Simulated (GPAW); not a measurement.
# Optical response of TiSe2

Aim: the dielectric function of TiSe2, and the optical constants that follow from it. The cell comes from an older database entry, whose edges can differ from later determinations, mostly by under a per cent.

Calculated with GPAW 26.7.0; DFT, LDA, plane-wave PAW (GPAW data sets), scalar-relativistic, RPA, optical limit.

## 1. The starting structure

Symmetry: P-3m1, No. 164, trigonal system. The conventional cell has a = 3.536 Å, b = 3.536 Å, c = 6.004 Å, α = 90.00°, β = 90.00°, γ = 120.00°. Nearest to Se lie 3 Ti at 2.55 Å. Ti has 6 Se at 2.55 Å nearest. Farther neighbours and most contacts between anions are not listed.

Coordinates:

```cif
data_structure
_symmetry_space_group_name_H-M 'P 1'
_symmetry_Int_Tables_number 1
_cell_length_a 3.5360
_cell_length_b 3.5360
_cell_length_c 6.0040
_cell_angle_alpha 90.000
_cell_angle_beta 90.000
_cell_angle_gamma 120.000
_cell_volume 65.01
loop_
_atom_site_label
_atom_site_type_symbol
_atom_site_fract_x
_atom_site_fract_y
_atom_site_fract_z
_atom_site_occupancy
Se1 Se 0.66667 0.33333 0.74480 1
Se2 Se 0.33333 0.66667 0.25520 1
Ti3 Ti 0.00000 0.00000 0.00000 1
```

## 2. Ground state

The self-consistent density comes first; it also tells whether there is a gap, which decides the occupations and the need for a Drude term.

This step: DFT, LDA, plane-wave PAW (GPAW data sets), scalar-relativistic, ground state (GPAW 26.7.0).

gs.py reads:

```python
from ase import Atoms
from ase.dft.bandgap import bandgap
from gpaw import GPAW, PW, FermiDirac

atoms = Atoms(['Se', 'Se', 'Ti'],
              cell=[[3.536000000010, 0.000000000000, 0.000000000000],
                    [-1.768000000005, 3.062265827791, 0.000000000000],
                    [0.000000000000, 0.000000000000, 6.004000000000]],
              scaled_positions=[[0.666666666667, 0.333333333333, 0.744800000000],
                                [0.333333333333, 0.666666666667, 0.255200000000],
                                [0.000000000000, 0.000000000000, 0.000000000000]],
              pbc=[True, True, True])
atoms.calc = GPAW(mode=PW(450), xc='LDA', kpts={'size': (9, 9, 4), 'gamma': True},
                  occupations=FermiDirac(0.05), maxiter=150, txt='gs.txt')
print('energy (eV)', atoms.get_potential_energy())
print('Fermi level (eV)', atoms.calc.get_fermi_level())
print('valence electrons', atoms.calc.get_number_of_electrons())
print('gap (eV)', bandgap(atoms.calc, output=None)[0])
print('direct gap (eV)', bandgap(atoms.calc, direct=True, output=None)[0])
atoms.calc.write('gs.gpw')
```

On the command line:

```sh
$ OMP_NUM_THREADS=1 python gs.py
```

Numbers of over 12 decimals in the logs are rounded to 6 here.

Log:

```text
__  _  _
 | _ |_)|_||  |
 |__||  | ||/\| - 26.7.0

Versions:
  Python: 3.12.14
  ASE:    3.29.0
  Numpy:  2.5.5
  Scipy:  1.18.1
  Libxc:  7.0.0

Input parameters:
  mode=PW(ecut=450.000000),
  kpts=MonkhorstPack(size=(9, 9, 4), gamma=True),
  maxiter=150,
  occupations=Occupations(name='fermi-dirac', width=0.05, fixmagmom=False),
  xc=XC(name='LDA')

Diagonalizing LCAO Hamiltonian
Converting LCAO to pw mode

            Se

         Se

       Ti

Atoms  # Å, Bohr magnetons
|   | symbol |         x |        y |        z |    initial magnetic moments |
| 0 |     Se |  1.768000 | 1.020755 | 4.471779 | ( 0.0000,  0.0000,  0.0000) |
| 1 |     Se | -0.000000 | 2.041511 | 1.532221 | ( 0.0000,  0.0000,  0.0000) |
| 2 |     Ti |  0.000000 | 0.000000 | 0.000000 | ( 0.0000,  0.0000,  0.0000) |

Unit cell  # Å
| periodic |         x |        y |        z |  lengths |     angles |
|      yes |  3.536000 | 0.000000 | 0.000000 | 3.536000 |  90.000000 |
|      yes | -1.768000 | 3.062266 | 0.000000 | 3.536000 |  90.000000 |
|      yes |  0.000000 | 0.000000 | 6.004000 | 6.004000 | 120.000000 |

Number of symmetries: 12
Symmetry operations  # r_c * U_cc + t_c -> r_c
|    | kind |            matrix            |
|  0 |  σ   |  1, 1, 0,  0,-1, 0,  0, 0, 1 |
|  1 |  S6  |  1, 1, 0, -1, 0, 0,  0, 0,-1 |
|  2 |  E   |  1, 0, 0,  0, 1, 0,  0, 0, 1 |
|  3 |  C2  |  1, 0, 0, -1,-1, 0,  0, 0,-1 |
|  4 |  C2  |  0, 1, 0,  1, 0, 0,  0, 0,-1 |
|  5 |  C3  |  0, 1, 0, -1,-1, 0,  0, 0, 1 |
|  6 |  S6  |  0,-1, 0,  1, 1, 0,  0, 0,-1 |
|  7 |  σ   |  0,-1, 0, -1, 0, 0,  0, 0, 1 |
|  8 |  σ   | -1, 0, 0,  1, 1, 0,  0, 0, 1 |
|  9 |  i   | -1, 0, 0,  0,-1, 0,  0, 0,-1 |
| 10 |  C3  | -1,-1, 0,  1, 0, 0,  0, 0, 1 |
| 11 |  C2  | -1,-1, 0,  0, 1, 0,  0, 0,-1 |

BZ-sampling:
  Number of BZ points: 324
  Number of IBZ points: 43

  Monkhorst-Pack size: [9, 9, 4]
  Monkhorst-Pack shift: [0.0, 0.0, 0.125]

K-points  # in reciprocal-cell coordinates
|     |                                coordinates |     weight |
|   0 | (  0.00000000,   0.00000000,   0.00000000) | 0.00308642 |
|   1 | (  0.00000000,   0.00000000,   0.25000000) | 0.00617284 |
|   2 | (  0.00000000,   0.00000000,   0.50000000) | 0.00308642 |
|   3 | (  0.11111111,   0.00000000,  -0.25000000) | 0.01851852 |
|   4 | (  0.11111111,   0.00000000,   0.00000000) | 0.01851852 |
|   5 | (  0.11111111,   0.00000000,   0.25000000) | 0.01851852 |
|   6 | (  0.11111111,   0.00000000,   0.50000000) | 0.01851852 |
|   7 | (  0.22222222,  -0.11111111,   0.00000000) | 0.01851852 |
|   8 | (  0.22222222,  -0.11111111,   0.25000000) | 0.03703704 |
|   9 | (  0.22222222,  -0.11111111,   0.50000000) | 0.01851852 |
| ... |                                            |            |
|  42 | (  0.44444444,   0.44444444,   0.50000000) | 0.01851852 |

Plane wave coefficients: 1422
Cutoff: 450.000000 eV

Spin-components: 1 (collinear spins)
Bands:           19
Projectors:      16
Spin-degeneracy: 2
Datatype:        complex128

Parallelization:
  kpt:    1
  domain: 1
  band:   1

Density:
  Valence electrons: 24.0
  Components: 1
  Grid points: [18 18 30]
  Charge: 0.0  # |e|

Potential:
  Grid points: [18 18 30]

species:
  Se:
    name:    Selenium
    id:
    Z:       34.0
    valence: 6
    core:    28
    charge:  0.0  # [|e|]
    compensation charges:
      type: gauss
      rc: 0.27  # [Å]
      lmax: 2
    cutoffs:
      filter: 1.77  # [Å]
      core: 2.67  # [Å]
    projectors
    | kind |    occ | energy [eV] | rcut [Å] |
    |   4s |  2.000 |     -17.472 |    0.847 |
    |   4p |  4.000 |      -6.656 |    1.005 |
    |    s |        |       9.739 |    0.847 |
    |    p |        |      20.555 |    1.005 |
    |    d |        |       0.000 |    0.847 |

    Using partial waves for Se as LCAO basis

  Ti:
    name:    Titanium
    id:
    Z:       22.0
    valence: 12
    core:    10
    charge:  0.0  # [|e|]
    compensation charges:
      type: gauss
      rc: 0.38  # [Å]
      lmax: 2
    cutoffs:
      filter: 2.23  # [Å]
      core: 1.02  # [Å]
    projectors
    | kind |    occ | energy [eV] | rcut [Å] |
    |   3s |  2.000 |     -62.257 |    1.270 |
    |   4s |  2.000 |      -4.593 |    1.270 |
    |   3p |  6.000 |     -38.791 |    1.058 |
    |   4p |  0.000 |      -1.536 |    1.058 |
    |   3d |  2.000 |      -4.463 |    1.058 |
    |    d |        |      22.748 |    1.058 |

    Using partial waves for Ti as LCAO basis

Reference energy: -155208.296340  # eV

eigensolver:
  PPCG
  Converge bands: occupied
  niter=2

density mixing:
  MSR1-Mixer
  Pratt-step length: 0.05
  Maximum mixing coefficient: 0.75
  Old densities: 10
  SVD Regularization: 0.005
  Good broyden scale: 1.0
  Trust region scale: 1.0
  Backstep threshold: 4.0
  History deletion threshold: 6.0
  Fourier metric: weight=20.0, sigma=0.015

occupation numbers:
  Fermi-Dirac:
    width: 0.0500  # eV

poisson solver:
  ecut: 3600.000000  # eV

xc functional:
  name: None

convergence criteria:
- Maximum [total energy] change in last 3 cyles: 0.0005 eV / valence electron
- Maximum integral of absolute [dens]ity change: 0.0001 electrons / valence electron
- Maximum integral of absolute [eigenst]ate change: 4e-08 eV^2 / valence electron
maximum number of iterations: 150

SCF iterations
|iter     |      energy | eigst |  dens |
|iter:   1||  -19.560127 | -0.09 |       |
|iter:   2||  -19.436723 | -2.29 | -1.15 |
|iter:   3||  -19.183869 | -1.87 | -1.22 |
|iter:   4||  -19.154652 | -2.50 | -1.51 |
|iter:   5||  -19.157414 | -3.08 | -1.85 |
|iter:   6||  -19.152079c| -3.61 | -2.09 |
|iter:   7||  -19.152071c| -5.12 | -3.07 |
|iter:   8||  -19.152072c| -6.00 | -3.55 |
|iter:   9||  -19.152072c| -7.25 | -4.31c|
|iter:  10||  -19.152072c| -7.69c| -4.95c|

Converged in 10 steps
SCF loop duration: 20.780 s (2.078 s/step)
Energy contributions relative to reference atoms: (reference = -155208.296340)

Energy contributions:
  Kinetic:          21.330479
  Coulomb:         -22.707364
  Zero:             -0.073972
  External:          0.000000
  Xc:              -17.697933
  Entropy:          -0.006564
  Spinorbit:         0.000000
  ----------------------------
  Free energy:     -19.155354
  Extrapolated:    -19.152072

dipole moment: (-5.662070, -9.806992, -19.227978)  # |e|*Ang

Fermi level: 6.015
Eigenvalues  # (at kpt = [0.000, 0.000, 0.000])
| band index |      eig [eV] | occ [0-2] |
|          0 |       -50.946 |     2.000 |
|          1 |       -27.494 |     2.000 |
|          2 |       -27.484 |     2.000 |
|          3 |       -27.484 |     2.000 |
|          4 |        -7.938 |     2.000 |
|          5 |        -6.512 |     2.000 |
|          6 |         0.673 |     2.000 |
|          7 |         3.741 |     2.000 |
|          8 |         3.741 |     2.000 |
|          9 |         6.237 |     0.024 |
|         10 |         6.466 |     0.000 |
|         11 |         6.466 |     0.000 |
|         12 |         6.524 |     0.000 |
|         13 |         6.524 |     0.000 |
|         14 |         6.635 |     0.000 |
|         15 |         9.374 |     0.000 |
|         16 |         9.374 |     0.000 |
|        ... |               |           |
|         18 |        11.650 |     0.000 |

No gap
No difference between direct/indirect transitions

--- standard output ---
energy (eV) -19.152072
Fermi level (eV) 6.015419
valence electrons 24.0
gap (eV) 0.0
direct gap (eV) 0.0
```

It took 23 s on 1 thread of Arm Neoverse V1, shared host; peak memory 0.16 GiB.

Numbers from this step:

```
energy       : -19.15 eV
Fermi energy : 6.015 eV
electrons    : 24
```

There are states at the Fermi level within the smearing, so the occupations stay smeared and the carriers get a Drude term.

## 3. Bands for the response

At the fixed density, many empty bands are solved on the mesh of the response, since the spectrum sums over them.

This step: DFT, LDA, plane-wave PAW (GPAW data sets), scalar-relativistic, bands at fixed density (GPAW 26.7.0).

nscf.py reads:

```python
from ase.dft.bandgap import bandgap
from gpaw import GPAW, FermiDirac

calc = GPAW('gs.gpw').fixed_density(kpts={'size': (16, 16, 8), 'gamma': True}, nbands=50, convergence={'bands': 44},
                                    occupations=FermiDirac(0.05), txt='nscf.txt')
print('gap (eV)', bandgap(calc, output=None)[0])
print('direct gap (eV)', bandgap(calc, direct=True, output=None)[0])
print('top band over the Fermi level (eV)', min(calc.get_eigenvalues(kpt=k)[43] for k in range(len(calc.get_ibz_k_points()))) - calc.get_fermi_level())
calc.write('full.gpw', mode='all')
```

On the command line:

```sh
$ OMP_NUM_THREADS=1 python nscf.py
```

Log:

```text
Diagonalizing LCAO Hamiltonian
Converting LCAO to pw mode
convergence criteria:
- Maximum integral of absolute [eigenst]ate change: 4e-08 eV^2 / valence electron
maximum number of iterations: 150

SCF iterations
|iter     |      energy | eigst |  dens |
|iter:   1||             | +3.41 |       |
|iter:   2||             | +2.10 |       |
|iter:   3||             | +1.13 |       |
|iter:   4||             | -0.07 |       |
|iter:   5||             | -1.07 |       |
|iter:   6||             | -2.06 |       |
|iter:   7||             | -2.84 |       |
|iter:   8||             | -3.76 |       |
|iter:   9||             | -4.53 |       |
|iter:  10||             | -5.43 |       |
|iter:  11||             | -6.16 |       |
|iter:  12||             | -6.93 |       |
|iter:  13||             | -7.50c|       |
SCF steps: 13
  __  _  _
 | _ |_)|_||  |
 |__||  | ||/\| - 26.7.0

Versions:
  Python: 3.12.14
  ASE:    3.29.0
  Numpy:  2.5.5
  Scipy:  1.18.1
  Libxc:  7.0.0

Input parameters:
  mode=PW(ecut=450.000000),
  convergence={'bands': 44},
  gpts=array([18, 18, 30]),
  kpts=MonkhorstPack(size=(16, 16, 8), gamma=True),
  maxiter=150,
  nbands=50,
  occupations=Occupations(name='fermi-dirac', width=0.05, fixmagmom=False),
  parallel={},
  xc=XC(name='LDA')

--- standard output ---
gap (eV) 0.0
direct gap (eV) 0.0
top band over the Fermi level (eV) 26.290795
```

Wall time 5.7 min (1 thread); peak memory 0.46 GiB.

(Part 1 of 2 ends here.)

[Machine, clock and banner lines and Python warnings are left out of the logs.]

[Logs are printed without paths, hosts, clocks, repeated set-up lines and the standing remarks that a program may print on its own settings, such as how far it seeks lower states.]

[Hosts, paths, dates, database ids (printed as entryN), source tags and the programs' standing remarks are cut or masked in the printed files.]
